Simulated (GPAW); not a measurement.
**ethene-1,2-dithiol between two Ir chains: relaxation, then transmission at several levels**

Aim: the conductance of ethene-1,2-dithiol between two Ir chains after relaxation, and whether geometry, basis or functional moves it most.

Calculated with GPAW 26.7.0; GPAW LCAO, PAW setups; relaxation of the junction within the symmetry of its start, lead ends held, in the first sound run; inputs show where later runs differ.

## Step 1: The structure

The cell holds 22 atoms: 16 Ir, 2 S, 2 H and 2 C. Cell: a = 9.456 Å, b = 9.000 Å, c = 41.453 Å, α = 90.0°, β = 90.0°, γ = 90.0°. Regions: left lead, 8 atoms (8 Ir); channel, 6 atoms (2 S, 2 H and 2 C); right lead, 8 atoms (8 Ir). Vacuum lies along a and b. The structure is stacked along c, and the current runs across the ab planes.

## Step 2: Relaxation

Transmission follows bond lengths closely, so the atoms between the held lead ends are relaxed first, within whatever symmetry the start has.

Input file run.py:

```python
import json
from ase import Atoms
from ase.constraints import FixAtoms
from ase.optimize import BFGS
from gpaw import GPAW, FermiDirac

device = Atoms(
    ['Ir', 'Ir', 'Ir', 'Ir', 'Ir', 'Ir', 'Ir', 'Ir', 'S', 'H', 'C', 'C', 'H', 'S', 'Ir', 'Ir', 'Ir', 'Ir', 'Ir', 'Ir', 'Ir', 'Ir'],
    positions=[
        [4.72776, 4.50000, 1.15000],
        [4.72776, 4.50000, 3.45000],
        [4.72776, 4.50000, 5.75000],
        [4.72776, 4.50000, 8.05000],
        [4.72776, 4.50000, 10.35000],
        [4.72776, 4.50000, 12.65000],
        [4.72776, 4.50000, 14.95000],
        [4.72776, 4.50000, 17.25000],
        [3.25000, 4.50000, 19.14109],
        [6.03333, 4.50000, 19.90394],
        [4.06061, 4.50000, 20.67046],
        [5.39490, 4.50000, 20.78225],
        [3.42218, 4.50001, 21.54877],
        [6.20551, 4.50001, 22.31161],
        [4.72776, 4.50000, 24.20271],
        [4.72776, 4.50000, 26.50271],
        [4.72776, 4.50000, 28.80271],
        [4.72776, 4.50000, 31.10271],
        [4.72776, 4.50000, 33.40271],
        [4.72776, 4.50000, 35.70271],
        [4.72776, 4.50000, 38.00271],
        [4.72776, 4.50000, 40.30271]],
    cell=[[9.45551, 0.0, 0.0], [0.0, 9.0, 0.0], [0.0, 0.0, 41.45271]],
    pbc=True)

device.set_constraint(FixAtoms([0, 1, 2, 3, 4, 5, 6, 15, 16, 17, 18, 19, 20, 21]))
device.calc = GPAW(mode='lcao', basis='dzp', xc='PBE', h=0.18,
                   kpts={'size': (1, 1, 2), 'gamma': True},
                   symmetry={'tolerance': 1e-3, 'extra_ids': [1, 1, 1, 1, 1, 1, 1, 0, 0, 0, 0, 0, 0, 0, 0, 1, 1, 1, 1, 1, 1, 1]},
                   occupations=FermiDirac(0.1), maxiter=250,
                   mixer=dict(beta=0.1, nmaxold=8, weight=100.0),
                   convergence=dict(density=0.0001), txt='relax.txt')
path = []
opt = BFGS(device, maxstep=0.15)
opt.attach(lambda: path.append((device.get_potential_energy(), device.positions.tolist(), device.get_forces().tolist())))
relaxed = bool(opt.run(fmax=0.05, steps=50))
json.dump(dict(relaxed=relaxed, path=path, positions=device.positions.tolist(), moments=device.get_magnetic_moments().tolist(),
               forces=device.get_forces(apply_constraint=False).tolist()), open('result.json', 'w'))
```

Command:

```sh
> OMP_NUM_THREADS=1 OPENBLAS_NUM_THREADS=1 python run.py
```

Output:

```text
Step          Energy          fmax
BFGS:    0     -107.667912        2.392712
BFGS:    1     -107.856211        1.235944
BFGS:    2     -107.962285        0.748440
BFGS:    3     -108.005710        0.617831
BFGS:    4     -108.027505        0.531467
BFGS:    5     -108.059099        0.547439
BFGS:    6     -108.159833        1.337341
BFGS:    7     -108.261223        1.352332
BFGS:    8     -108.394140        0.817483
BFGS:    9     -108.472937        1.001317
BFGS:   10     -108.537902        1.036260
BFGS:   11     -108.686137        0.861832
BFGS:   12     -108.817539        0.954278
BFGS:   13     -108.903185        0.879388
BFGS:   14     -108.987444        0.920884
BFGS:   15     -109.049487        0.560440
BFGS:   16     -109.074091        0.348003
BFGS:   17     -109.082642        0.348401
BFGS:   18     -109.089617        0.209993
BFGS:   19     -109.094511        0.327609
BFGS:   20     -109.097275        0.138453
BFGS:   21     -109.097481        0.039702
```

The job ended after 77 min (1 thread of Arm Neoverse N1, shared host; peak memory 2 GiB).

Relaxation path:

```csv
step,energy less that of the first step (eV),largest force (eV/Å)
1,0.0000,2.3927
2,-0.1924,1.2359
3,-0.3008,0.7484
4,-0.3458,0.6178
5,-0.3681,0.5315
6,-0.4003,0.5474
7,-0.5075,1.3373
8,-0.6175,1.3523
9,-0.7640,0.8175
10,-0.8562,1.0013
11,-0.9246,1.0363
12,-1.0825,0.8618
13,-1.2257,0.9543
14,-1.3148,0.8794
15,-1.4015,0.9209
16,-1.4631,0.5604
17,-1.4886,0.3480
18,-1.4978,0.3484
19,-1.5054,0.2100
20,-1.5129,0.3276
21,-1.5154,0.1385
22,-1.5154,0.0397
```

The atoms that moved most (Å):

```csv
atom,dx,dy,dz,length
S9,0.719,0.000,-0.546,0.903
S14,-0.719,0.000,0.546,0.903
Ir8,0.874,0.000,-0.125,0.882
Ir15,-0.873,0.000,0.125,0.882
H10,0.265,0.000,0.742,0.788
H13,-0.265,0.000,-0.742,0.788
C12,-0.099,0.000,0.351,0.365
C11,0.099,0.000,-0.351,0.365
```

The relaxation lowered the energy of the cell by 1.52 eV (energies extrapolated to zero smearing; the optimiser's log prints free energies). The largest force left on a free atom is 0.040 eV/Å.

## Step 3: GPAW, dzp

Localised orbitals split the wire into layers that couple to their neighbours alone, which is what the Green's function method needs; double zeta with polarisation is the usual level for numbers.

This step: GPAW LCAO, PAW setups; Landauer transmission from Green's functions with principal layers (ASE), zero bias (GPAW 26.7.0).

Input file run.py:

```python
import json
import numpy as np
from ase import Atoms
from ase.transport.calculators import TransportCalculator
from gpaw import GPAW, FermiDirac
from gpaw.lcao.tools import get_lcao_hamiltonian
from scipy.linalg import eigh

# The junction with lead layers at both ends, along the third cell vector
device = Atoms(
    ['Ir', 'Ir', 'Ir', 'Ir', 'Ir', 'Ir', 'Ir', 'Ir', 'S', 'H', 'C', 'C', 'H', 'S', 'Ir', 'Ir', 'Ir', 'Ir', 'Ir', 'Ir', 'Ir', 'Ir'],
    positions=[
        [4.72776, 4.50000, 1.15000],
        [4.72776, 4.50000, 3.45000],
        [4.72776, 4.50000, 5.75000],
        [4.72776, 4.50000, 8.05000],
        [4.72776, 4.50000, 10.35000],
        [4.72776, 4.50000, 12.65000],
        [4.72776, 4.50000, 14.95000],
        [5.60126, 4.50000, 17.12542],
        [3.96929, 4.50000, 18.59507],
        [6.29823, 4.50000, 20.64624],
        [4.15971, 4.50000, 20.31924],
        [5.29580, 4.50000, 21.13347],
        [3.15728, 4.50001, 20.80647],
        [5.48622, 4.50001, 22.85763],
        [3.85426, 4.50000, 24.32729],
        [4.72776, 4.50000, 26.50271],
        [4.72776, 4.50000, 28.80271],
        [4.72776, 4.50000, 31.10271],
        [4.72776, 4.50000, 33.40271],
        [4.72776, 4.50000, 35.70271],
        [4.72776, 4.50000, 38.00271],
        [4.72776, 4.50000, 40.30271]],
    cell=[[9.45551, 0.0, 0.0], [0.0, 9.0, 0.0], [0.0, 0.0, 41.45271]],
    pbc=True)

# One principal layer of the lead: the first 5 atoms of the device
lead = Atoms(
    ['Ir', 'Ir', 'Ir', 'Ir', 'Ir'],
    positions=[
        [4.72776, 4.50000, 1.15000],
        [4.72776, 4.50000, 3.45000],
        [4.72776, 4.50000, 5.75000],
        [4.72776, 4.50000, 8.05000],
        [4.72776, 4.50000, 10.35000]],
    cell=[[9.45551, 0.0, 0.0], [0.0, 9.0, 0.0], [0.0, 0.0, 11.5]],
    pbc=True)

settings = dict(mode='lcao', basis='dzp', xc='PBE', h=0.2,
                occupations=FermiDirac(0.1), maxiter=250,
                mixer=dict(beta=0.1, nmaxold=8, weight=100.0),
                convergence=dict(density=0.0001))
energies = np.arange(-2, 2 + 1e-9, 0.025)
eta = 0.0001
n1, n2 = 1, 1
# k and -k transmit alike, so half of the mesh across the current serves
mesh = [(i, j) for i in range(n1) for j in range(n2) if (i, j) <= (-i % n1, -j % n2)]
weights = np.array([1 if (i, j) == (-i % n1, -j % n2) else 2 for i, j in mesh]) / (n1 * n2)


def ground_state(atoms, size, txt):
    atoms.calc = GPAW(kpts={'size': size, 'gamma': True}, symmetry={'tolerance': 1e-3}, txt=txt, **settings)
    atoms.get_potential_energy()
    return atoms.calc.get_fermi_level()


def blocks(atoms, fermi, points, nz, cells):
    """H - E_F S and S between cell 0 and the cells above it, at each point across the current."""
    kz = np.arange(nz) / nz
    calc = atoms.calc.fixed_density(kpts=[(*k, z) for k in points for z in kz], symmetry='off', txt=None)
    H, S = get_lcao_hamiltonian(calc)
    H = (H - fermi * S).reshape(len(H), len(points), nz, *S.shape[1:])
    S = S.reshape(H.shape[1:])
    phases = [np.exp(-2j * np.pi * kz * R) / nz for R in cells]
    return [(np.einsum('skzij,z->ksij', H, p), np.einsum('kzij,z->kij', S, p)) for p in phases]


def pair(a, b):
    return np.block([[a, b], [b.T.conj(), a]])


def count_channels(h, s, cells, nk=240):
    """Half the number of times that the lead's bands cross each energy, unfolded to its shortest repeat."""
    b = len(h) // cells
    bands = []
    for k in (np.arange(nk + 1) + 0.5) / nk:
        hk, sk = h[:b, :b].copy(), s[:b, :b].copy()
        for R in range(1, cells):
            phase, block = np.exp(2j * np.pi * k * R), slice(R * b, (R + 1) * b)
            hk += h[:b, block] * phase + (h[:b, block] * phase).T.conj()
            sk += s[:b, block] * phase + (s[:b, block] * phase).T.conj()
        w, u = eigh(sk)
        x = u[:, w > 1e-5] / w[w > 1e-5]**0.5  # drop near-dependent combinations
        bands.append(np.r_[eigh(x.T.conj() @ hk @ x, eigvals_only=True), [1e9] * (w <= 1e-5).sum()])
    below = np.array(bands)[:, :, None] < energies
    return (below[1:] != below[:-1]).sum((0, 1)) / 2


fermi_lead = ground_state(lead, (1, 1, 10), 'lead.txt')
fermi_device = ground_state(device, (1, 1, 2), 'device.txt')
T, channels, eigen, tail, misfit, shifts = [], [], [], 0.0, 0.0, []
for first in range(0, len(mesh), 229):
    points = [(i / n1, j / n2) for i, j in mesh[first:first + 229]]
    (H0k, S0k), (H1k, S1k), (H2k, _) = blocks(lead, fermi_lead, points, 5, range(3))
    [(Hk, Sk)] = blocks(device, fermi_device, points, 2, [0])
    tail = max(tail, abs(H2k).max())
    for H0, S0, H1, S1, H, S in zip(H0k, S0k, H1k, S1k, Hk, Sk):
        n = len(S0)
        # Shift the lead onto the potential of the device's first layer
        shift = ((H[:, 0, 0] - H0[:, 0, 0]) / S0[0, 0]).real.mean()
        shifts.append(shift)
        misfit = max(misfit, abs(H[:, :n, :n] - H0 - shift * S0).max())
        Tk, Ck, Ek = [], [], []
        for s in range(len(H)):
            t = s % len(H0)  # a lead without moments serves both spins
            h1, s1 = pair(H0[t] + shift * S0, H1[t] + shift * S1), pair(S0, S1)
            leads = dict(h1=h1, s1=s1, energies=energies, eta=eta, eta1=eta, eta2=eta)
            calc = TransportCalculator(h=H[s], s=S, eigenchannels=3, **leads)
            Tk.append(calc.get_transmission())
            Ek.append(np.sort(calc.eigenchannels_ne, axis=0)[::-1])
            Ck.append(count_channels(h1, s1, 10))
        T.append(Tk)
        channels.append(Ck)
        eigen.append(Ek)
T, channels = np.array(T), np.array(channels)
mean, open_channels = np.einsum('kse,k->se', T, weights), np.einsum('kse,k->se', channels, weights)

print(f'basis functions: device {len(S)}, principal layer {n}')
print(f'Fermi level: lead {fermi_lead:.4f} eV, device {fermi_device:.4f} eV; lead shifted by {np.mean(shifts):.4f} eV')
print(f'largest coupling past the next layer {tail:.2e} eV, largest misfit of the first layer {misfit:.3f} eV')
print('  E-E_F (eV)   ' + 'T (one spin)  channels')
for e, t, c in zip(energies, mean.T, open_channels.T):
    print(f'{e:10.3f}  ', *[f'{x:11.4e}' for x in t], *[f'{x:9.4f}' for x in c])

kT = 8.617333e-5 * 300
fine = np.linspace(energies[0], energies[-1], 4001)
both = np.exp(np.interp(fine, energies, np.log(np.maximum(mean.sum(0) * 2 / len(mean), 1e-30))))
fermi = lambda mu: 1 / (1 + np.exp(np.clip((fine - mu) / kT, -200, 200)))
slope = fermi(0) * (1 - fermi(0)) / kT
G = np.trapezoid(both * slope, fine) / 2
seebeck = -np.trapezoid(both * slope * fine, fine) / (2 * G * 300) * 1e6
print(f'conductance at 300 K: {G:.5g} G0 a cell; thermopower {seebeck:.4g} uV/K')
bias = [0.1, 0.2, 0.5, 1.0, 1.5, 2.0]
current = [38.74 * np.trapezoid(both * (fermi(V / 2) - fermi(-V / 2)), fine) for V in bias]
for V, I in zip(bias, current):
    print(f'current from the zero-bias T(E) at {V} V: {I:.5g} uA')
zero = abs(energies).argmin()
json.dump(dict(energies=energies.tolist(), T=mean.tolist(), channels=open_channels.tolist(), G=G, seebeck=seebeck,
               bias=bias, current=current, tail=tail, misfit=misfit, shift=np.mean(shifts), n_device=len(S), n_lead=n,
               fermi=[fermi_lead, fermi_device], energy=device.get_potential_energy(),
               moments=device.get_magnetic_moments().tolist(), mesh=mesh, weights=weights.tolist(),
               T_k=T[:, :, zero].tolist(), eigen=np.array(eigen[0]).tolist()), open('result.json', 'w'))
```

Output:

```text
basis functions: device 494, principal layer 135
Fermi level: lead -3.9537 eV, device -3.7725 eV; lead shifted by -0.0062 eV
largest coupling past the next layer 1.48e-06 eV, largest misfit of the first layer 0.103 eV
  E-E_F (eV)   T (one spin)  [channel counts left out]
    -2.000    1.2260e+00
    -1.975    1.0619e+00
    -1.950    8.6993e-01
    -1.925    7.1625e-01
    -1.900    6.0693e-01
    -1.875    5.3139e-01
    -1.850    4.7758e-01
    -1.825    4.3912e-01
    -1.800    4.1076e-01
    -1.775    3.8931e-01
    -1.750    3.7266e-01
    -1.725    3.5931e-01
    -1.700    3.4826e-01
    -1.675    3.3867e-01
    -1.650    3.2997e-01
    -1.625    3.2168e-01
[...]
1.825    2.5520e-02
     1.850    2.4407e-02
     1.875    2.3084e-02
     1.900    2.1568e-02
     1.925    2.0458e-02
     1.950    1.9686e-02
     1.975    1.5629e-02
     2.000    1.0273e-02
conductance at 300 K: 0.50539 G0 a cell; thermopower 17.07 uV/K
current from the zero-bias T(E) at 0.1 V: 3.8408 uA
current from the zero-bias T(E) at 0.2 V: 7.2495 uA
current from the zero-bias T(E) at 0.5 V: 15.87 uA
current from the zero-bias T(E) at 1.0 V: 37.001 uA
current from the zero-bias T(E) at 1.5 V: 57.344 uA
current from the zero-bias T(E) at 2.0 V: 71.935 uA
```

It took 7.5 min on 1 thread; peak memory 1.6 GiB.

Numbers from this step:

```
conductance                                    : 0.5054 G₀
largest coupling past the next principal layer : 1.48e-6 eV
largest misfit of the first principal layer    : 0.1027 eV
shift that aligns the lead                     : -0.006175 eV
basis functions of the junction                : 494
basis functions of a principal layer           : 135
transmission at the Fermi level (one spin)     : 0.5350
```

One spin. Transmission, zone mean against energy, zero at the Fermi level:

```csv
energy (eV),"transmission, zone mean"
-2.000,1.23
-1.800,0.411
-1.600,0.313
-1.400,0.230
-1.200,0.274
-1.000,0.405
-0.800,0.894
-0.700,1.09
-0.600,0.920
-0.400,0.556
-0.200,0.603
0.000,0.535
0.200,0.121
0.400,1.01
0.600,0.0973
0.800,0.0548
1.000,0.0578
1.200,0.0468
1.400,0.0371
1.600,0.0313
1.800,0.0265
2.000,0.0103
```

Not self-consistent under bias; the bias window is split evenly. Current through one cell, from the zero-bias transmission against bias:

```csv
bias (V),"current through one cell, from the zero-bias transmission (μA)"
0.100,3.84
0.200,7.25
0.500,15.9
1.000,37.0
1.500,57.3
2.000,71.9
```

The transmission of the three most open eigenchannels by energy, zero at the Fermi level:

```csv
energy (eV),channel 1,channel 2,channel 3
-2.000,0.962,0.264,6.3e-4
-1.900,0.333,0.273,8.0e-4
-1.800,0.271,0.139,9.2e-4
-1.700,0.266,0.0811,0.00104
-1.600,0.253,0.0596,0.00115
-1.500,0.223,0.0534,0.00128
-1.400,0.168,0.0610,0.00148
-1.300,0.135,0.0907,0.00388
-1.200,0.159,0.110,0.00550
-1.100,0.178,0.141,0.00717
-1.000,0.249,0.145,0.0104
-0.900,0.453,0.147,0.0134
-0.800,0.759,0.120,0.0150
-0.700,0.995,0.0836,0.0164
-0.600,0.847,0.0565,0.0169
-0.500,0.646,0.0383,0.0177
-0.400,0.511,0.0264,0.0183
-0.300,0.515,0.0192,0.0184
-0.200,0.569,0.0196,0.0142
-0.100,0.513,0.0207,0.00957
0.000,0.508,0.0209,0.00612
0.100,0.101,0.0229,0.00239
0.200,0.0974,0.0220,0.00173
0.300,0.260,0.0227,0.00136
0.400,0.989,0.0238,0.00111
0.500,0.215,0.0251,9.3e-4
0.600,0.0699,0.0266,7.9e-4
0.700,0.0359,0.0284,6.4e-4
0.800,0.0311,0.0232,4.8e-4
0.900,0.0429,0.0174,3.0e-4
1.000,0.0431,0.0143,4.0e-4
1.100,0.0395,0.0126,5.3e-4
1.200,0.0344,0.0117,7.2e-4
1.300,0.0293,0.0112,9.9e-4
1.400,0.0249,0.0109,0.00134
1.500,0.0214,0.0106,0.00177
1.600,0.0190,0.0101,0.00223
1.700,0.0174,0.00912,0.00262
1.800,0.0168,0.00704,0.00265
1.900,0.0180,0.00231,0.00125
2.000,0.0103,1.8e-10,1.1e-10
```

Couplings past the next layer reach 1.5e-6 eV, small enough to drop; the matrix elements of the cell's first layer differ from the bulk lead's by up to 0.10 eV. That layer keeps its own values in the calculation, and only beyond it is the lead taken as perfect. The Fermi levels of lead and junction count from different zeros of potential, one for each periodic cell; with both set to zero, the small remaining shift is what aligns them. Without spin-orbit coupling, which is large for these atoms, channel counts and T are those of the scalar-relativistic bands. By hand: G = 0.5054 × 77.48 μS = 39.2 μS, a resistance of 25.5 kΩ; at 0.1 V a linear junction would pass 3.92 μA, and the integral over the bias window gives 3.84 μA.

(Continued in part 2 of 3.)

[Logs are printed without paths, hosts, clocks, repeated set-up lines and the standing remarks that a program may print on its own settings, such as how far it seeks lower states.]

[Hosts, paths, dates, database ids (printed as entryN), source tags and the programs' standing remarks are cut or masked in the printed files.]
